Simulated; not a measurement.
# WO2 monolayer (1T): modes against uniaxial strain along the armchair direction, normal to a, with the width clamped

Aim: how do the optical modes of WO2 monolayer (1T) shift and split under this strain?

Calculated with an electronic-structure code; DFT LDA, scalar-relativistic, plane waves, PAW; PAW set soft_1.

This is a report of a sequence of runs, with most program output left out.

## Step 1: Starting point

The cell holds 3 atoms: 1 W and 2 O. Cell: a = 2.820 Å, b = 2.820 Å, c = 28.308 Å, α = 90.0°, β = 90.0°, γ = 120.0°. Vacuum lies along c. The height across the vacuum is the one that the program set for its solve, not the one typed.

## Step 2: A rough relaxation first

The start is far from rest, so a relaxation with loose tolerances brings it close first. The program lengthens the typed cell of 20.0 Å along the normal to 28.3 Å, as its cut-off of the electrostatics needs, and moves no atom.

The input, input.yaml:

```yaml
crystal:
  lattice:
    - [2.82, 0.0, 0.0]
    - [-1.41, 2.44219, 0.0]
    - [0.0, 0.0, 20.0]
  atoms:
    - { symbol: W, position: [0.0, 0.0, 0.5] }
    - { symbol: O, position: [0.333333, 0.666667, 0.55635] }
    - { symbol: O, position: [0.666667, 0.333333, 0.44365] }
  periodic: [true, true, false]
kpoints:
  mp_grid: { grid: [9, 9, 1] }
hamiltonian:
  xc: lda
  pseudopotentials: { kind: paw, paw: { folder: soft_1 }, xc_functional: pbe }
scf:
  occupations: { method: gaussian, width: 0.1 }
output:
  forces: true
  stress: true
  eigenvalues: true
relax:
  adjacent_minimum: "off"
  f_tol: 0.05
  max_steps: 80
  cell: { stress_2d_tol: 0.02 }
```

Started as:

```console
> dft run input.yaml --threads 4 --pin off --max-ram 16384MiB --backend cpu --events-out ev --progress --plain --runs-dir out
```

It took 2.3 s on 4 threads of AMD EPYC 9R45, shared host; peak memory 0.5 GiB; 7.8 s of CPU time.

Step by step:

```
step  energy less that of the first step (eV)  largest force component (eV/Å)  volume (Å³)
   1                                   0.0000                          1.8308       194.96
   2                                  -0.1460                          0.1540       201.06
   3                                  -0.1475                          0.0147       200.54
   4                                  -0.1475                          0.0002       200.52
  5*                                  -0.1517                          0.0012       200.52
   6                                  -0.1515                          0.0003       200.75
  7*                                  -0.1517                          0.0003       200.75
```

Relaxation steps marked * repeat the geometry before them on a plane-wave basis chosen anew for their cell, so energy and pressure can jump there.

Forces are held to the 12 operations that the run works with; a distortion that breaks them can't arise in this run.

```
cell as run  before  after  change
      a (Å)   2.820  2.862  +1.5 %
      b (Å)   2.820  2.862  +1.5 %
```

The atoms that moved most (Å, along periodic axes as changes of fractional coordinates times the final cell, across vacuum about the mean position):

```
atom     dx     dy      dz  length
  O2  0.000  0.000   0.049   0.049
  O3  0.000  0.000  -0.049   0.049
```

The relaxed structure:

```xyz
3
Lattice="2.8616 0.0000 0.0000 -1.4308 2.4782 0.0000 0.0000 0.0000 28.3080" Properties=species:S:1:pos:R:3
W     0.0000    0.0000   10.0000
O     0.0000    1.6521   11.1763
O     1.4308    0.8261    8.8237
```

This step gave:

| Item | Value |
| --- | --- |
| gap on the k-mesh | 0 eV |
| area per atom | 2.364 Å² |

The relaxation ends with a largest force component of 3.5e-4 eV/Å.

## Step 3: Bringing the structure to rest

Harmonic phonons are second derivatives at a point where the forces vanish, and they are wanted at zero stress, so atoms and cell are relaxed first.

The input, input.yaml:

```yaml
crystal:
  lattice:
    - [2.8615977643, 0.0, 0.0]
    - [-1.4307988822, 2.4782163593, 0.0]
    - [0.0, 0.0, 28.308]
  atoms:
    - { symbol: W, position: [0.0, 0.0, 0.3532570298] }
    - { symbol: O, position: [0.3333333333, 0.6666666667, 0.3948095188] }
    - { symbol: O, position: [0.6666666667, 0.3333333333, 0.3117045408] }
  periodic: [true, true, false]
kpoints:
  mp_grid: { grid: [18, 18, 1] }
hamiltonian:
  xc: lda
  pseudopotentials: { kind: paw, paw: { folder: soft_1 }, xc_functional: pbe }
scf:
  occupations: { method: gaussian, width: 0.1 }
output:
  forces: true
  stress: true
  eigenvalues: true
  write_density: true
  write_potential: true
  elf: true
  volumetric_format: npy
relax:
  adjacent_minimum: "off"
  f_tol: 0.005
  max_steps: 80
  cell: { stress_2d_tol: 0.02 }
```

The job ended after 3.5 s (4 threads; peak memory 0.6 GiB).

Relaxation path:

```
step  energy less that of the first step (eV)  largest force component (eV/Å)  volume (Å³)
   1                                   0.0000                          0.0638       200.75
   2                                  -0.0013                          0.0002       199.75
   3                                  -0.0013                          0.0001       199.81
  4*                                  -0.0007                          0.0003       199.81
```

Relaxation steps marked * repeat the geometry before them on a plane-wave basis chosen anew for their cell, so energy and pressure can jump there.

Forces are held to the 12 operations that the run works with; a distortion that breaks them can't arise in this run.

```
cell as run  before  after  change
      a (Å)   2.862  2.855  -0.2 %
      b (Å)   2.862  2.855  -0.2 %
```

The relaxed structure:

```cif
data_structure
_symmetry_space_group_name_H-M 'P 1'
_symmetry_Int_Tables_number 1
_cell_length_a 2.8549
_cell_length_b 2.8549
_cell_length_c 28.3080
_cell_angle_alpha 90.000
_cell_angle_beta 90.000
_cell_angle_gamma 120.000
_cell_volume 199.81
loop_
_atom_site_label
_atom_site_type_symbol
_atom_site_fract_x
_atom_site_fract_y
_atom_site_fract_z
_atom_site_occupancy
W1 W 0.00000 0.00000 0.35326 1
O2 O 0.33333 0.66667 0.39504 1
O3 O 0.66667 0.33333 0.31147 1
```

This step gave:

```yaml
area_per_atom: 2.353 Å²
```

Valence density in the ac plane at fractional y = 0.000, with atoms of W within 0.2 Å of it. It is the smooth field of the valence electrons, not physical close to the nuclei.

Values in e/Å³, 24 rows by 15 columns, each cell a mean:
```
0.0 0.0 0.0 0.0 0.0 0.0 0.0 0.0 0.0 0.0 0.0 0.0 0.0 0.0 0.0
0.0 0.0 0.0 0.0 0.0 0.0 0.0 0.0 0.0 0.0 0.0 0.0 0.0 0.0 0.0
0.0 0.0 0.0 0.0 0.0 0.0 0.0 0.0 0.0 0.0 0.0 0.0 0.0 0.0 0.0
0.0 0.0 0.0 0.0 0.0 0.0 0.0 0.0 0.0 0.0 0.0 0.0 0.0 0.0 0.0
0.0 0.0 0.0 0.0 0.0 0.0 0.0 0.0 0.0 0.0 0.0 0.0 0.0 0.0 0.0
0.0 0.0 0.0 0.0 0.0 0.0 0.0 0.0 0.0 0.0 0.0 0.0 0.0 0.0 0.0
0.0 0.0 0.0 0.0 0.0 0.0 0.0 0.0 0.0 0.0 0.0 0.0 0.0 0.0 0.0
0.0 0.0 0.0 0.0 0.0 0.0 0.0 0.0 0.0 0.0 0.0 0.0 0.0 0.0 0.0
0.0 0.0 0.0 0.0 0.0 0.0 0.0 0.0 0.0 0.0 0.0 0.0 0.0 0.0 0.0
0.0 0.0 0.0 0.0 0.0 0.0 0.0 0.0 0.0 0.0 0.0 0.0 0.0 0.0 0.0
0.0 0.0 0.0 0.0 0.0 0.0 0.0 0.0 0.0 0.0 0.0 0.0 0.0 0.0 0.0
0.0 0.0 0.0 0.0 0.0 0.0 0.0 0.0 0.0 0.0 0.0 0.0 0.0 0.0 0.0
0.0 0.0 0.0 0.0 0.0 0.0 0.0 0.0 0.0 0.0 0.0 0.0 0.0 0.0 0.0
0.0 0.0 0.0 0.0 0.0 0.1 0.1 0.1 0.1 0.1 0.1 0.0 0.0 0.0 0.0
1.0 1.0 0.7 0.5 0.4 0.4 0.5 0.5 0.5 0.5 0.4 0.4 0.5 0.7 1.0
5.2 5.2 4.6 3.0 1.4 0.7 0.4 0.4 0.4 0.4 0.7 1.4 3.0 4.6 5.2
0.6 0.5 0.4 0.3 0.3 0.4 0.4 0.5 0.5 0.4 0.4 0.3 0.3 0.4 0.5
0.0 0.0 0.0 0.0 0.0 0.0 0.0 0.0 0.0 0.0 0.0 0.0 0.0 0.0 0.0
0.0 0.0 0.0 0.0 0.0 0.0 0.0 0.0 0.0 0.0 0.0 0.0 0.0 0.0 0.0
0.0 0.0 0.0 0.0 0.0 0.0 0.0 0.0 0.0 0.0 0.0 0.0 0.0 0.0 0.0
0.0 0.0 0.0 0.0 0.0 0.0 0.0 0.0 0.0 0.0 0.0 0.0 0.0 0.0 0.0
0.0 0.0 0.0 0.0 0.0 0.0 0.0 0.0 0.0 0.0 0.0 0.0 0.0 0.0 0.0
0.0 0.0 0.0 0.0 0.0 0.0 0.0 0.0 0.0 0.0 0.0 0.0 0.0 0.0 0.0
0.0 0.0 0.0 0.0 0.0 0.0 0.0 0.0 0.0 0.0 0.0 0.0 0.0 0.0 0.0
```
Columns run along a (2.9 Å), rows up along c (28.3 Å). Atoms in or near the plane, at fractional coordinates: W at (0.00, 0.35).

Electrostatic potential energy in the ac plane at fractional y = 0.000, with atoms of W within 0.2 Å of it. With pseudopotentials it is smooth inside the atoms' cores, unlike the true potential.

Ten even steps from '0' (-35 eV) to '9' (0 eV), each cell a mean:
```
999999999999999
999999999999999
999999999999999
999999999999999
999999999999999
999999999999999
999999999999999
999999999999999
999999999999999
999999999999999
999999999999999
999999999999999
999999999999999
999999999999999
445567888876554
000003666630000
556778888887765
999999999999999
999999999999999
999999999999999
999999999999999
999999999999999
999999999999999
999999999999999
```
Columns run along a (2.9 Å; values clipped at the 3rd and 97th percentile), rows up along c (28.3 Å). Atoms in or near the plane, at fractional coordinates: W at (0.00, 0.35).

ELF in the ac plane at fractional y = 0.000, with atoms of W within 0.2 Å of it. It is the smooth field of the valence electrons, not physical close to the nuclei.

Ten even steps from '0' (0.00) to '9' (0.64), each cell a mean:
```
000000000000000
000000000000000
000000000000000
000000000000000
000000000000000
000000000000000
000000000000000
000000000000000
000000000000000
000000000000000
000000000000000
000000000000000
000000000000000
000012344321000
443346899864334
579963344336997
332246899864223
000001233210000
000000000000000
000000000000000
000000000000000
000000000000000
000000000000000
000000000000000
```
Columns run along a (2.9 Å), rows up along c (28.3 Å). Atoms in or near the plane, at fractional coordinates: W at (0.00, 0.35).

## Step 4: Tight relaxation

Phonons need small forces and stress, so the relaxation is finished with tight tolerances on 18×18×1 k points.

input.yaml, the sections that differ from step 3:

```yaml
crystal:
  lattice:
    - [2.8549170673, 0.0, 0.0]
    - [-1.4274585337, 2.4724307059, 0.0]
    - [0.0, 0.0, 28.308]
  atoms:
    - { symbol: W, position: [0.0, 0.0, 0.3532570298] }
    - { symbol: O, position: [0.3333333333, 0.6666666667, 0.3950417703] }
    - { symbol: O, position: [0.6666666667, 0.3333333333, 0.3114722893] }
  periodic: [true, true, false]
scf:
  occupations: { method: methfessel_paxton, width: 0.2 }
relax:
  adjacent_minimum: "off"
  f_tol: 0.001
  max_steps: 60
  cell: { stress_2d_tol: 0.002 }
# kpoints, hamiltonian, output: as in step 3
```

The job ended after 2.7 s (4 threads; peak memory 0.59 GiB; 9.8 s of CPU time).

Little changed from the start: no atom moved by 0.005 Å and no cell edge by 0.1 %.

Numbers from this step:

* area per atom: 2.352 Å²

ELF in the ac plane at fractional y = 0.333, with atoms of O within 0.2 Å of it. It is the smooth field of the valence electrons, not physical close to the nuclei.

Ten even steps from '0' (0.00) to '9' (0.80), each cell a mean:
```
000000000000000
000000000000000
000000000000000
000000000000000
000000000000000
000000000000000
000000000000000
000000000000000
000000000000000
000000000000000
000000000000000
000000000000000
000000000000000
223322100000001
566665311000113
234432234454432
521125899878998
100001345666543
000000000000000
000000000000000
000000000000000
000000000000000
000000000000000
000000000000000
```
Columns run along a (2.9 Å), rows up along c (28.3 Å). Atoms in or near the plane, at fractional coordinates: O at (0.67, 0.31).

Electrostatic potential energy in the ac plane at fractional y = 0.333, with atoms of O within 0.2 Å of it. With pseudopotentials it is smooth inside the atoms' cores, unlike the true potential.

Ten even steps from '0' (-23 eV) to '9' (0 eV), each cell a mean:
```
999999999999999
999999999999999
999999999999999
999999999999999
999999999999999
999999999999999
999999999999999
999999999999999
999999999999999
999999999999999
999999999999999
999999999999999
999999999999999
999999999999999
655556778888877
000000244555442
777777610000016
999999999989999
999999999999999
999999999999999
999999999999999
999999999999999
999999999999999
999999999999999
```
Columns run along a (2.9 Å; values clipped at the 3rd and 97th percentile), rows up along c (28.3 Å). Atoms in or near the plane, at fractional coordinates: O at (0.67, 0.31).

Valence density in the ac plane at fractional y = 0.333, with atoms of O within 0.2 Å of it. It is the smooth field of the valence electrons, not physical close to the nuclei.

Values in e/Å³, 24 rows by 15 columns, each cell a mean:
```
0.0 0.0 0.0 0.0 0.0 0.0 0.0 0.0 0.0 0.0 0.0 0.0 0.0 0.0 0.0
0.0 0.0 0.0 0.0 0.0 0.0 0.0 0.0 0.0 0.0 0.0 0.0 0.0 0.0 0.0
0.0 0.0 0.0 0.0 0.0 0.0 0.0 0.0 0.0 0.0 0.0 0.0 0.0 0.0 0.0
0.0 0.0 0.0 0.0 0.0 0.0 0.0 0.0 0.0 0.0 0.0 0.0 0.0 0.0 0.0
0.0 0.0 0.0 0.0 0.0 0.0 0.0 0.0 0.0 0.0 0.0 0.0 0.0 0.0 0.0
0.0 0.0 0.0 0.0 0.0 0.0 0.0 0.0 0.0 0.0 0.0 0.0 0.0 0.0 0.0
0.0 0.0 0.0 0.0 0.0 0.0 0.0 0.0 0.0 0.0 0.0 0.0 0.0 0.0 0.0
0.0 0.0 0.0 0.0 0.0 0.0 0.0 0.0 0.0 0.0 0.0 0.0 0.0 0.0 0.0
0.0 0.0 0.0 0.0 0.0 0.0 0.0 0.0 0.0 0.0 0.0 0.0 0.0 0.0 0.0
0.0 0.0 0.0 0.0 0.0 0.0 0.0 0.0 0.0 0.0 0.0 0.0 0.0 0.0 0.0
0.0 0.0 0.0 0.0 0.0 0.0 0.0 0.0 0.0 0.0 0.0 0.0 0.0 0.0 0.0
0.0 0.0 0.0 0.0 0.0 0.0 0.0 0.0 0.0 0.0 0.0 0.0 0.0 0.0 0.0
0.0 0.0 0.0 0.0 0.0 0.0 0.0 0.0 0.0 0.0 0.0 0.0 0.0 0.0 0.0
0.1 0.1 0.1 0.1 0.1 0.1 0.0 0.0 0.0 0.0 0.0 0.0 0.0 0.0 0.0
0.4 0.6 0.7 0.7 0.6 0.4 0.3 0.2 0.1 0.1 0.1 0.1 0.1 0.2 0.3
0.7 0.9 1.1 1.1 0.9 0.7 0.5 0.5 0.6 0.6 0.7 0.6 0.6 0.5 0.5
0.4 0.2 0.2 0.2 0.2 0.4 0.7 1.5 3.1 4.9 5.7 4.9 3.1 1.5 0.7
0.0 0.0 0.0 0.0 0.0 0.0 0.1 0.1 0.2 0.2 0.2 0.2 0.2 0.1 0.1
0.0 0.0 0.0 0.0 0.0 0.0 0.0 0.0 0.0 0.0 0.0 0.0 0.0 0.0 0.0
0.0 0.0 0.0 0.0 0.0 0.0 0.0 0.0 0.0 0.0 0.0 0.0 0.0 0.0 0.0
0.0 0.0 0.0 0.0 0.0 0.0 0.0 0.0 0.0 0.0 0.0 0.0 0.0 0.0 0.0
0.0 0.0 0.0 0.0 0.0 0.0 0.0 0.0 0.0 0.0 0.0 0.0 0.0 0.0 0.0
0.0 0.0 0.0 0.0 0.0 0.0 0.0 0.0 0.0 0.0 0.0 0.0 0.0 0.0 0.0
0.0 0.0 0.0 0.0 0.0 0.0 0.0 0.0 0.0 0.0 0.0 0.0 0.0 0.0 0.0
```
Columns run along a (2.9 Å), rows up along c (28.3 Å). Atoms in or near the plane, at fractional coordinates: O at (0.67, 0.31).

The largest force component left is 0.059 meV/Å, within the tolerances set.

## Step 5: Modes at rest

Phonons follow from the second derivative of the energy, found here by linear response.

The modes at rest are the reference of the series.

input.yaml, the sections that differ from step 4:

```yaml
crystal:
  lattice:
    - [2.8545574223, 0.0, 0.0]
    - [-1.4272787112, 2.4721192442, 0.0]
    - [0.0, 0.0, 28.308]
  atoms:
    - { symbol: W, position: [0.0, 0.0, 0.3532570298] }
    - { symbol: O, position: [0.3333333333, 0.6666666667, 0.3950480672] }
    - { symbol: O, position: [0.6666666667, 0.3333333333, 0.3114659924] }
  periodic: [true, true, false]
output:
  eigenvalues: true
phonons:
  method: dfpt
# kpoints, hamiltonian, scf: as in step 4
# relax: removed
```

The job ended after 20 s (4 threads; peak memory 1.2 GiB; 75 s of CPU time).

Numbers from this step:

```
sum-rule residual before enforcement                    : 3.55e-5 eV/Å²
point group                                             : -3m
highest optical mode at the zone centre (no LO-TO term) : 627.1 cm⁻¹
lowest optical zone-centre mode                         : 354.9 cm⁻¹
```

Patterns of degenerate modes are one choice out of their space. The modes at Γ (shares of kinetic energy by element, %):

```
mode  frequency (cm⁻¹)  symmetry  W %  O %
   1               0.0  acoustic   85   15
   2               0.0  acoustic   85   15
   3               0.0  acoustic   85   15
   4             354.9        Eu   15   85
   5             354.9        Eu   15   85
   6             411.7        Eg    0  100
   7             411.7        Eg    0  100
   8             586.4       A2u   15   85
   9             627.1       A1g    0  100
```

Displacements in mode 5 (354.9 cm⁻¹), the largest set to 1:
```
W1  -0.17  0.00  0.00
O2   1.00  0.00  0.00
O3   1.00  0.00  0.00
```

Displacements in mode 8 (586.4 cm⁻¹), the largest set to 1:
```
W1   0.00  0.00 -0.17
O2   0.00  0.00  1.00
O3   0.00  0.00  1.00
```

Before it was imposed, the acoustic sum rule was missed by 3.5e-5 eV/Å². Small misses are needed for a sound result but don't prove that mesh and cutoff are converged. The lowest optical mode is real, 355 cm⁻¹.

## Step 6: Relaxation of a member: uniaxial strain of +5 % along the armchair direction, normal to a, with the width clamped

The cell takes a uniaxial strain of +5 % along the armchair direction, normal to a, with the width clamped. The cell is held, and the atoms relax in it.

input.yaml, the sections that differ from step 5:

```yaml
crystal:
  lattice:
    - [2.8545574223, 0.0, 0.0]
    - [-1.4272787112, 2.5957252063, 0.0]
    - [0.0, 0.0, 28.308]
  atoms:
    - { symbol: W, position: [0.0, 0.0, 0.3532570298] }
    - { symbol: O, position: [0.3238263521, 0.6476527041, 0.3939093872] }
    - { symbol: O, position: [0.6761736479, 0.3523472959, 0.3126046724] }
  periodic: [true, true, false]
output:
  forces: true
  stress: true
  eigenvalues: true
relax:
  adjacent_minimum: "off"
  f_tol: 0.001
  max_steps: 60
# kpoints, hamiltonian, scf: as in step 5
# phonons: removed
```

Run time: 7.3 s. Hardware: 4 threads; peak memory 0.66 GiB.

The steps of the relaxation:

```
step  energy less that of the first step (eV)  largest force component (eV/Å)
   1                                   0.0000                          0.1752
   2                                  -0.0024                          0.0643
   3                                  -0.0028                          0.0233
   4                                  -0.0028                          0.0001
   5                                  -0.0028                          0.0002
```

Forces are held to the 4 operations that the run works with; a distortion that breaks them can't arise in this run.

The atoms that moved most (Å):

```
atom     dx      dy      dz  length
  O3  0.000   0.012   0.008   0.015
  O2  0.000  -0.012  -0.008   0.015
```

Final coordinates:

```
W O
1.0
     2.85456    0.00000    0.00000
    -1.42728    2.59573    0.00000
     0.00000    0.00000   28.30800
W O
1 2
Direct
  0.00000 0.00000 0.35326
  0.32151 0.64303 0.39362
  0.67849 0.35697 0.31290
```

This step gave:

```
area per atom : 2.47 Å²
```

The largest force component left is 0.17 meV/Å.

## Step 7: Zone-centre modes of the member: uniaxial strain of +5 % along the armchair direction, normal to a, with the width clamped

The zone-centre modes follow for uniaxial strain of +5 % along the armchair direction, normal to a, with the width clamped.

input.yaml, the sections that differ from step 6:

```yaml
crystal:
  lattice:
    - [2.8545574223, 0.0, 0.0]
    - [-1.4272787112, 2.5957252063, 0.0]
    - [0.0, 0.0, 28.308]
  atoms:
    - { symbol: W, position: [0.0, 0.0, 0.3532570298] }
    - { symbol: O, position: [0.3215125088, 0.6430250177, 0.3936186879] }
    - { symbol: O, position: [0.6784874912, 0.3569749823, 0.3128953717] }
  periodic: [true, true, false]
output:
  eigenvalues: true
phonons:
  method: dfpt
# kpoints, hamiltonian, scf: as in step 6
# relax: removed
```

Wall time 27 s (4 threads); peak memory 1.2 GiB; 1.7 min of CPU time.

Numbers from this step:

- sum-rule residual before enforcement: 8.56e-5 eV/Å²
- point group: 2/m
- highest optical mode at the zone centre (no LO-TO term): 602.5 cm⁻¹
- lowest optical zone-centre mode: 331.6 cm⁻¹

Patterns of degenerate modes are one choice out of their space. The modes at Γ (shares of kinetic energy by element, %):

```
mode  frequency (cm⁻¹)  symmetry  W %  O %
   1               0.0  acoustic   85   15
   2               0.0  acoustic   85   15
   3               0.0  acoustic   85   15
   4             331.6        Bu   15   85
   5             340.6        Au   15   85
   6             391.3        Bg    0  100
   7             408.7        Ag    0  100
   8             556.1        Bu   15   85
   9             602.5        Ag    0  100
```

The lowest optical mode is real, 332 cm⁻¹, and the highest lies at 602.5 cm⁻¹.

For the highest optical mode at the zone centre (no LO-TO term), step 5 gave 627 cm⁻¹; this run, with strain 5 %, gives 603 cm⁻¹ (-4 %).

(Part 1 of 2 ends here.)

[Logs are printed without paths, hosts, clocks, repeated set-up lines and the standing remarks that a program may print on its own settings, such as how far it seeks lower states.]

[Hosts, paths, dates, database ids (printed as entryN), source tags and the programs' standing remarks are cut or masked in the printed files.]
